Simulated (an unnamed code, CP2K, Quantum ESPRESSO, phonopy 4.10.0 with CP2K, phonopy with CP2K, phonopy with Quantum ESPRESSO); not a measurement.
# NiO2 (P-3m1): converging finite-displacement phonons, part 2 of 3

Wanted: convergence of finite-displacement phonons of NiO2 (P-3m1).

Quantum ESPRESSO 7.5; DFT LDA, scalar-relativistic, plane waves, JTH PAW pseudopotentials (first level; the others are named where they enter).

So far, highest optical zone-centre mode (no LO-TO term) (cm⁻¹): step 5 (force constants by phonopy, Quantum ESPRESSO LDA (own cell)) 680; step 7 (from forces to phonons, shift 0.02 Å, LDA, phonopy 4.10.0 with CP2K) 683.

## (10) From forces to phonons, shift 0.001 Å

Level of this step: DFT LDA, Gaussian and plane waves, DZVP-MOLOPT-SR-GTH basis, GTH pseudopotentials (phonopy 4.10.0 with CP2K).

phonons.py

```python
import numpy as np
import phonopy

ph = phonopy.load('phonopy_disp.yaml', produce_fc=False, is_nac=False)
f = np.load('forces.npy')
ph.forces = f - f.mean(axis=1, keepdims=True)
ph.produce_force_constants()
ph.symmetrize_force_constants()
ph.run_qpoints([[0, 0, 0]])
print('THz', np.round(ph.qpoints.frequencies[0], 3))
ph.set_irreps([0, 0, 0], degeneracy_tolerance=0.05)
ph.show_irreps()
```

On the command line:

```
> python phonons.py
```

The program printed:

```text
THz [-0.     0.     0.    15.738 15.738 17.979 18.38  18.38  20.521]

-------------------------------
  Irreducible representations
-------------------------------
q-point: [0. 0. 0.]
Point group: -3m
Point group at q-point: -3m

Original rotation matrices:

     1         2         3         4         5         6
 --------  --------  --------  --------  --------  --------
  1  0  0  -1  0  0   0 -1  0   0  1  0  -1  1  0   1 -1  0
  0  1  0   0 -1  0   1 -1  0  -1  1  0  -1  0  0   1  0  0
  0  0  1   0  0 -1   0  0  1   0  0 -1   0  0  1   0  0 -1

     7         8         9        10        11        12
 --------  --------  --------  --------  --------  --------
[...]
Transformation matrix:

 1.000  0.000  0.000
 0.000  1.000  0.000
 0.000  0.000  1.000

Rotation matrices after transformation matrix:

     E         i        C3        S6        C3        S6
 --------  --------  --------  --------  --------  --------
[...]
C2'       sgd       C2'       sgd       C2'       sgd
 --------  --------  --------  --------  --------  --------
[...]
1  0  0  -1  0  0   0 -1  0   0  1  0  -1  1  0   1 -1  0
  0  0 -1   0  0  1   0  0 -1   0  0  1   0  0 -1   0  0  1

Character table:

  1 (  -0.000): Not found. Try adjusting tolerance value in IRREPS.
    ( 3,   0.0) ( 3, 180.0) ( 0,   0.0) ( 0,   0.0) ( 0,   0.0) ( 0,   0.0)
    ( 1, 180.0) ( 1,   0.0) ( 1, 180.0) ( 1,   0.0) ( 1, 180.0) ( 1,   0.0)

  4 (  15.738): Eg
    ( 2,   0.0) ( 2,   0.0) ( 1, 180.0) ( 1, 180.0) ( 1, 180.0) ( 1, 180.0)
[...]
6 (  17.979): A1g
[...]
7 (  18.380): Eu
[...]
9 (  20.521): A2u
    ( 1,   0.0) ( 1, 180.0) ( 1,   0.0) ( 1, 180.0) ( 1,   0.0) ( 1, 180.0)
    ( 1, 180.0) ( 1,   0.0) ( 1, 180.0) ( 1,   0.0) ( 1, 180.0) ( 1,   0.0)
```

The highest optical mode goes from 680 cm⁻¹ in the first run to 684 cm⁻¹ in the same cell.

## (11) Side by side: Quantum ESPRESSO LDA JTH PAW 50 (own cell) and CP2K LDA DZVP-MOLOPT-SR-GTH 1200, shift 0.001 A

Modes are paired by rank here, not by symmetry.

Numbers from this step:

```
root-mean-square difference : 5.15 cm⁻¹
largest difference          : 7.63 cm⁻¹
```

Mode numbers are those of the first run; the acoustic modes at Γ are left out. Frequencies side by side, by row:

```tsv
q (reciprocal lattice)	mode	Quantum ESPRESSO LDA JTH PAW 50 (own cell) (cm⁻¹)	CP2K LDA DZVP-MOLOPT-SR-GTH 1200, shift 0.001 A (cm⁻¹)
0 0 0	4	521.3	525
0 0 0	5	521.3	525
0 0 0	6	592.1	599.7
0 0 0	7	618.3	613.1
0 0 0	8	618.3	613.1
0 0 0	9	680.1	684.5
```

The largest difference on the solved modes is 7.6 cm⁻¹, 1.1 % of the first level's highest frequency, between 592 and 600 cm⁻¹ as paired by rank.

## (12) Forces on displaced atoms, shift 0.005 Å

forces.py

```python
import os
import numpy as np
from ase.io import read, write
from ase.units import Rydberg
from ase.calculators.cp2k import CP2K
from glob import glob

INP = '''&FORCE_EVAL
 &DFT
  &XC
   &XC_FUNCTIONAL PADE
   &END
  &END
  &MGRID
   REL_CUTOFF 60
  &END
  &QS
   EPS_DEFAULT 1E-12
  &END
  &KPOINTS
   SCHEME MONKHORST-PACK 9 9 1
   GAMMA_CENTERED T
  &END
  &SCF
   EPS_SCF 2E-8
   SCF_GUESS ATOMIC
   ADDED_MOS 8
   &DIAGONALIZATION
   &END
   &MIXING
    METHOD BROYDEN_MIXING
    ALPHA 0.2
    NBUFFER 10
   &END
   &SMEAR
    METHOD FERMI_DIRAC
    ELECTRONIC_TEMPERATURE 300
   &END
  &END
 &END
&END'''

def calculator(label):
    return CP2K(command='mpirun -n 4 cp2k.psmp -s', label=label, xc=None, basis_set='DZVP-MOLOPT-SR-GTH', basis_set_file='BASIS_MOLOPT',
                potential_file='GTH_POTENTIALS', pseudo_potential='GTH-PADE', cutoff=1200 * Rydberg, max_scf=200,
                stress_tensor=False, print_level='MEDIUM', inp=INP)

forces = []
for name in sorted(glob('POSCAR-*')):
    atoms = read(name, format='vasp')
    atoms.calc = calculator(name.replace('POSCAR', 'disp'))
    forces.append(atoms.get_forces())
    print(name, 'energy', round(atoms.get_potential_energy(), 6), 'eV  largest force', round(float(abs(forces[-1]).max()), 5), 'eV/A', flush=True)
    atoms.calc.close()
np.save('forces.npy', np.array(forces))
```

POSCAR

```
Ni O 
 1.0000000000000000
     2.7423682417247557    0.0000000000000000    0.0000000000000000
    -1.3711841208623778    2.3749605638653026    0.0000000000000000
     0.0000000000000000    0.0000000000000000   20.0000000000000000
 Ni  O  
   1   2
Direct
  0.0000000000000000  0.0000000000000000  0.5000000000000000
  0.3333333333333333  0.6666666666666666  0.5466030000000001
  0.6666666666666666  0.3333333333333333  0.4533970000000000
```

displace.py

```python
import phonopy
from phonopy.interface.calculator import read_crystal_structure, write_supercells_with_displacements

cell, info = read_crystal_structure('POSCAR', interface_mode='vasp')
ph = phonopy.Phonopy(cell, supercell_matrix=[1, 1, 1], primitive_matrix='P')
ph.generate_displacements(distance=0.005, is_diagonal=False)
write_supercells_with_displacements('vasp', ph.supercell, ph.supercells_with_displacements)
ph.save('phonopy_disp.yaml')
print(len(ph.supercells_with_displacements), 'displaced supercells of', len(ph.supercell), 'atoms')
```

On the command line:

```
> python displace.py
> python forces.py
```

The program printed:

```text
POSCAR-001 energy -5475.195948 eV  largest force 0.14308 eV/A
POSCAR-002 energy -5475.19586 eV  largest force 0.17854 eV/A
POSCAR-003 energy -5475.196114 eV  largest force 0.08799 eV/A
POSCAR-004 energy -5475.196499 eV  largest force 0.08846 eV/A
POSCAR-005 energy -5475.195624 eV  largest force 0.18647 eV/A
```

The largest force components lie between 0.088 and 0.19 eV/Å.

## (13) From forces to phonons, shift 0.005 Å

phonons.py is that of step 10.

On the command line:

```
> python phonons.py
```

The program printed:

```text
THz [-0.     0.     0.    15.71  15.71  17.99  18.369 18.369 20.516]

-------------------------------
  Irreducible representations
-------------------------------
q-point: [0. 0. 0.]
Point group: -3m
Point group at q-point: -3m

Original rotation matrices:

     1         2         3         4         5         6
 --------  --------  --------  --------  --------  --------
  1  0  0  -1  0  0   0 -1  0   0  1  0  -1  1  0   1 -1  0
  0  1  0   0 -1  0   1 -1  0  -1  1  0  -1  0  0   1  0  0
  0  0  1   0  0 -1   0  0  1   0  0 -1   0  0  1   0  0 -1

     7         8         9        10        11        12
 --------  --------  --------  --------  --------  --------
[...]
Transformation matrix:

 1.000  0.000  0.000
 0.000  1.000  0.000
 0.000  0.000  1.000

Rotation matrices after transformation matrix:

     E         i        C3        S6        C3        S6
 --------  --------  --------  --------  --------  --------
[...]
C2'       sgd       C2'       sgd       C2'       sgd
 --------  --------  --------  --------  --------  --------
[...]
1  0  0  -1  0  0   0 -1  0   0  1  0  -1  1  0   1 -1  0
  0  0 -1   0  0  1   0  0 -1   0  0  1   0  0 -1   0  0  1

Character table:

  1 (  -0.000): Not found. Try adjusting tolerance value in IRREPS.
    ( 3,   0.0) ( 3, 180.0) ( 0,   0.0) ( 0,   0.0) ( 0,   0.0) ( 0,   0.0)
    ( 1, 180.0) ( 1,   0.0) ( 1, 180.0) ( 1,   0.0) ( 1, 180.0) ( 1,   0.0)

  4 (  15.710): Eg
    ( 2,   0.0) ( 2,   0.0) ( 1, 180.0) ( 1, 180.0) ( 1, 180.0) ( 1, 180.0)
[...]
6 (  17.990): A1g
[...]
7 (  18.369): Eu
[...]
9 (  20.516): A2u
    ( 1,   0.0) ( 1, 180.0) ( 1,   0.0) ( 1, 180.0) ( 1,   0.0) ( 1, 180.0)
    ( 1, 180.0) ( 1,   0.0) ( 1, 180.0) ( 1,   0.0) ( 1, 180.0) ( 1,   0.0)
```

The highest optical mode goes from 680 cm⁻¹ in the first run to 684 cm⁻¹ in the same cell.

## (14) Side by side: Quantum ESPRESSO LDA JTH PAW 50 (own cell) and CP2K LDA DZVP-MOLOPT-SR-GTH 1200, shift 0.005 A

Modes are paired by rank here, not by symmetry.

Worked out from the results:

```yaml
largest_difference: 8 cm⁻¹
```

Mode numbers are those of the first run; the acoustic modes at Γ are left out. Frequencies side by side, by row:

```tsv
q (reciprocal lattice)	mode	Quantum ESPRESSO LDA JTH PAW 50 (own cell) (cm⁻¹)	CP2K LDA DZVP-MOLOPT-SR-GTH 1200, shift 0.005 A (cm⁻¹)
0 0 0	4	521.3	524
0 0 0	5	521.3	524
0 0 0	6	592.1	600.1
0 0 0	7	618.3	612.7
0 0 0	8	618.3	612.7
0 0 0	9	680.1	684.4
```

The largest difference on the solved modes is 8.0 cm⁻¹, 1.2 % of the first level's highest frequency, between 592 and 600 cm⁻¹ as paired by rank.

## (15) Forces on displaced atoms, shift 0.05 Å

forces.py is that of step 12.

POSCAR is that of step 12.

displace.py, as its differences from that of step 12:

```diff
@@ -5,3 +5,3 @@
 ph = phonopy.Phonopy(cell, supercell_matrix=[1, 1, 1], primitive_matrix='P')
-ph.generate_displacements(distance=0.005, is_diagonal=False)
+ph.generate_displacements(distance=0.05, is_diagonal=False)
 write_supercells_with_displacements('vasp', ph.supercell, ph.supercells_with_displacements)
```

On the command line:

```
> python displace.py
> python forces.py
```

The program printed:

```text
POSCAR-001 energy -5475.16072 eV  largest force 1.42518 eV/A
POSCAR-002 energy -5475.151945 eV  largest force 1.77288 eV/A
POSCAR-003 energy -5475.177494 eV  largest force 0.75432 eV/A
POSCAR-004 energy -5475.177315 eV  largest force 0.85029 eV/A
POSCAR-005 energy -5475.166986 eV  largest force 1.0941 eV/A
```

The largest force components lie between 0.75 and 1.8 eV/Å.

## (16) Force constants by phonopy, shift 0.05 Å

phonons.py is that of step 13.

On the command line:

```
> python phonons.py
```

The program printed:

```text
THz [-0.    -0.     0.    15.583 15.583 17.868 18.341 18.341 20.454]

-------------------------------
  Irreducible representations
-------------------------------
q-point: [0. 0. 0.]
Point group: -3m
Point group at q-point: -3m

Original rotation matrices:

     1         2         3         4         5         6
 --------  --------  --------  --------  --------  --------
  1  0  0  -1  0  0   0 -1  0   0  1  0  -1  1  0   1 -1  0
  0  1  0   0 -1  0   1 -1  0  -1  1  0  -1  0  0   1  0  0
  0  0  1   0  0 -1   0  0  1   0  0 -1   0  0  1   0  0 -1

     7         8         9        10        11        12
 --------  --------  --------  --------  --------  --------
[...]
Transformation matrix:

 1.000  0.000  0.000
 0.000  1.000  0.000
 0.000  0.000  1.000

Rotation matrices after transformation matrix:

     E         i        C3        S6        C3        S6
 --------  --------  --------  --------  --------  --------
[...]
C2'       sgd       C2'       sgd       C2'       sgd
 --------  --------  --------  --------  --------  --------
[...]
1  0  0  -1  0  0   0 -1  0   0  1  0  -1  1  0   1 -1  0
  0  0 -1   0  0  1   0  0 -1   0  0  1   0  0 -1   0  0  1

Character table:

  1 (  -0.000): Not found. Try adjusting tolerance value in IRREPS.
    ( 3,   0.0) ( 3, 180.0) ( 0,   0.0) ( 0,   0.0) ( 0,   0.0) ( 0,   0.0)
    ( 1, 180.0) ( 1,   0.0) ( 1, 180.0) ( 1,   0.0) ( 1, 180.0) ( 1,   0.0)

  4 (  15.583): Eg
    ( 2,   0.0) ( 2,   0.0) ( 1, 180.0) ( 1, 180.0) ( 1, 180.0) ( 1, 180.0)
[...]
6 (  17.868): A1g
[...]
7 (  18.341): Eu
[...]
9 (  20.454): A2u
    ( 1,   0.0) ( 1, 180.0) ( 1,   0.0) ( 1, 180.0) ( 1,   0.0) ( 1, 180.0)
    ( 1, 180.0) ( 1,   0.0) ( 1, 180.0) ( 1,   0.0) ( 1, 180.0) ( 1,   0.0)
```

The highest optical mode goes from 680.1 cm⁻¹ in the first run to 682.3 cm⁻¹ in the same cell.

## (17) Side by side: Quantum ESPRESSO LDA JTH PAW 50 (own cell) and CP2K LDA DZVP-MOLOPT-SR-GTH 1200, shift 0.05 A

Modes are paired by rank here, not by symmetry.

Numbers from this step:

| Property | Result |
| --- | --- |
| root-mean-square difference | 4.26 cm⁻¹ |
| largest difference | 6.49 cm⁻¹ |

Mode numbers are those of the first run; the acoustic modes at Γ are left out. Frequencies side by side, by row:

```tsv
q (reciprocal lattice)	mode	Quantum ESPRESSO LDA JTH PAW 50 (own cell) (cm⁻¹)	CP2K LDA DZVP-MOLOPT-SR-GTH 1200, shift 0.05 A (cm⁻¹)
0 0 0	4	521.3	519.8
0 0 0	5	521.3	519.8
0 0 0	6	592.1	596
0 0 0	7	618.3	611.8
0 0 0	8	618.3	611.8
0 0 0	9	680.1	682.3
```

The largest difference on the solved modes is 6.5 cm⁻¹, 0.95 % of the first level's highest frequency, between 618 and 612 cm⁻¹ as paired by rank.

## (18) Displaced cells, shift 0.1 Å

forces.py is that of step 15.

POSCAR is that of step 15.

displace.py, as its differences from that of step 15:

```diff
@@ -5,3 +5,3 @@
 ph = phonopy.Phonopy(cell, supercell_matrix=[1, 1, 1], primitive_matrix='P')
-ph.generate_displacements(distance=0.05, is_diagonal=False)
+ph.generate_displacements(distance=0.1, is_diagonal=False)
 write_supercells_with_displacements('vasp', ph.supercell, ph.supercells_with_displacements)
```

On the command line:

```
> python displace.py
> python forces.py
```

The program printed:

```text
POSCAR-001 energy -5475.053666 eV  largest force 2.8612 eV/A
POSCAR-002 energy -5475.019538 eV  largest force 3.51803 eV/A
POSCAR-003 energy -5475.12089 eV  largest force 1.5146 eV/A
POSCAR-004 energy -5475.114372 eV  largest force 1.66953 eV/A
POSCAR-005 energy -5475.085694 eV  largest force 2.16618 eV/A
```

The largest force components lie between 1.5 and 3.5 eV/Å.

## (19) Force constants by phonopy, shift 0.1 Å

phonons.py is that of step 16.

On the command line:

```
> python phonons.py
```

The program printed:

```text
THz [-0.     0.     0.    15.609 15.609 17.812 18.38  18.38  20.372]

-------------------------------
  Irreducible representations
-------------------------------
q-point: [0. 0. 0.]
Point group: -3m
Point group at q-point: -3m

Original rotation matrices:

     1         2         3         4         5         6
 --------  --------  --------  --------  --------  --------
  1  0  0  -1  0  0   0 -1  0   0  1  0  -1  1  0   1 -1  0
  0  1  0   0 -1  0   1 -1  0  -1  1  0  -1  0  0   1  0  0
  0  0  1   0  0 -1   0  0  1   0  0 -1   0  0  1   0  0 -1

     7         8         9        10        11        12
 --------  --------  --------  --------  --------  --------
[...]
Transformation matrix:

 1.000  0.000  0.000
 0.000  1.000  0.000
 0.000  0.000  1.000

Rotation matrices after transformation matrix:

     E         i        C3        S6        C3        S6
 --------  --------  --------  --------  --------  --------
[...]
C2'       sgd       C2'       sgd       C2'       sgd
 --------  --------  --------  --------  --------  --------
[...]
1  0  0  -1  0  0   0 -1  0   0  1  0  -1  1  0   1 -1  0
  0  0 -1   0  0  1   0  0 -1   0  0  1   0  0 -1   0  0  1

Character table:

  1 (  -0.000): Not found. Try adjusting tolerance value in IRREPS.
    ( 3,   0.0) ( 3, 180.0) ( 0,   0.0) ( 0,   0.0) ( 0,   0.0) ( 0,   0.0)
    ( 1, 180.0) ( 1,   0.0) ( 1, 180.0) ( 1,   0.0) ( 1, 180.0) ( 1,   0.0)

  4 (  15.609): Eg
    ( 2,   0.0) ( 2,   0.0) ( 1, 180.0) ( 1, 180.0) ( 1, 180.0) ( 1, 180.0)
[...]
6 (  17.812): A1g
[...]
7 (  18.380): Eu
[...]
9 (  20.372): A2u
    ( 1,   0.0) ( 1, 180.0) ( 1,   0.0) ( 1, 180.0) ( 1,   0.0) ( 1, 180.0)
    ( 1, 180.0) ( 1,   0.0) ( 1, 180.0) ( 1,   0.0) ( 1, 180.0) ( 1,   0.0)
```

The highest optical mode goes from 680.1 cm⁻¹ in the first run to 679.5 cm⁻¹ in the same cell.

## (20) Side by side: Quantum ESPRESSO LDA JTH PAW 50 (own cell) and CP2K LDA DZVP-MOLOPT-SR-GTH 1200, shift 0.1 A

Modes are paired by rank here, not by symmetry.

Worked out from the results:

```
root-mean-square difference : 3.14 cm⁻¹
largest difference          : 5.19 cm⁻¹
```

Mode numbers are those of the first run; the acoustic modes at Γ are left out. Frequencies side by side, by row:

```tsv
q (reciprocal lattice)	mode	Quantum ESPRESSO LDA JTH PAW 50 (own cell) (cm⁻¹)	CP2K LDA DZVP-MOLOPT-SR-GTH 1200, shift 0.1 A (cm⁻¹)
0 0 0	4	521.3	520.7
0 0 0	5	521.3	520.7
0 0 0	6	592.1	594.1
0 0 0	7	618.3	613.1
0 0 0	8	618.3	613.1
0 0 0	9	680.1	679.5
```

The largest difference on the solved modes is 5.2 cm⁻¹, 0.76 % of the first level's highest frequency, between 618 and 613 cm⁻¹ as paired by rank.

[end of part 2 of 3]

[Host names and launcher messages were left out of these logs when they were recorded.]

[Logs are printed without paths, hosts, clocks, repeated set-up lines and the standing remarks that a program may print on its own settings, such as how far it seeks lower states.]

[Hosts, paths, dates, database ids (printed as entryN), source tags and the programs' standing remarks are cut or masked in the printed files.]
